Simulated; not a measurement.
Entries from a set of simulations; values are calculated unless marked as measured.

```
The W2NS2 MXene monolayer between two gates
1.0
     2.99503    0.00000    0.00000
    -1.49752    2.59378    0.00000
     0.00000    0.00000   42.13012
S W N
2 2 1
Direct
  0.33333 0.66667 0.42725
  0.66667 0.33333 0.57275
  0.66667 0.33333 0.46655
  0.33333 0.66667 0.53345
  0.00000 0.00000 0.50000
# method: plane-wave DFT, PBE-D3(BJ), built-in PAW (and 1 further level or step)
# program: unnamed code
# settings of one run: cutoff 420 eV, 42×42×1 k-mesh, Fermi-Dirac occupations, smearing width 0.05 eV, 1 layers, stack W2NS2 MXene monolayer, gates two, alike, added electrons 0, PAW set soft 2, distance from the layer to a gate 4 Å
# cost: 12 runs, 19 min in all on 4 threads of Arm Neoverse V2, shared host (the runs of this entry)
# notes: The first relaxation ran with spin and lost its moment, and the later runs have none; other magnetic states were not tried. Spin-orbit coupling is left out, which matters for the bands of elements this heavy. The MXene’s terminations sit over the metal atoms of its far layer; the site over carbon or nitrogen, which some compounds prefer, was not run.
# gap with uncharged gates: none
# gate voltage at 15×10¹³ holes per cm²: -4.19 V
# gate voltage at 15×10¹³ electrons per cm²: +4.09 V
# total capacitance near 11.5×10¹³ holes per cm²: 5.71 µF/cm²
```

[Logs are printed without paths, hosts, clocks, repeated set-up lines and the standing remarks that a program may print on its own settings, such as how far it seeks lower states.]

[Hosts, paths, dates, database ids (printed as entryN), source tags and the programs' standing remarks are cut or masked in the printed files.]

[Maps of the electrostatic potential energy from the program leave out the sawtooth potential of an applied field or a dipole correction, so their vacuum need not be flat; planar profiles and work functions include it.]
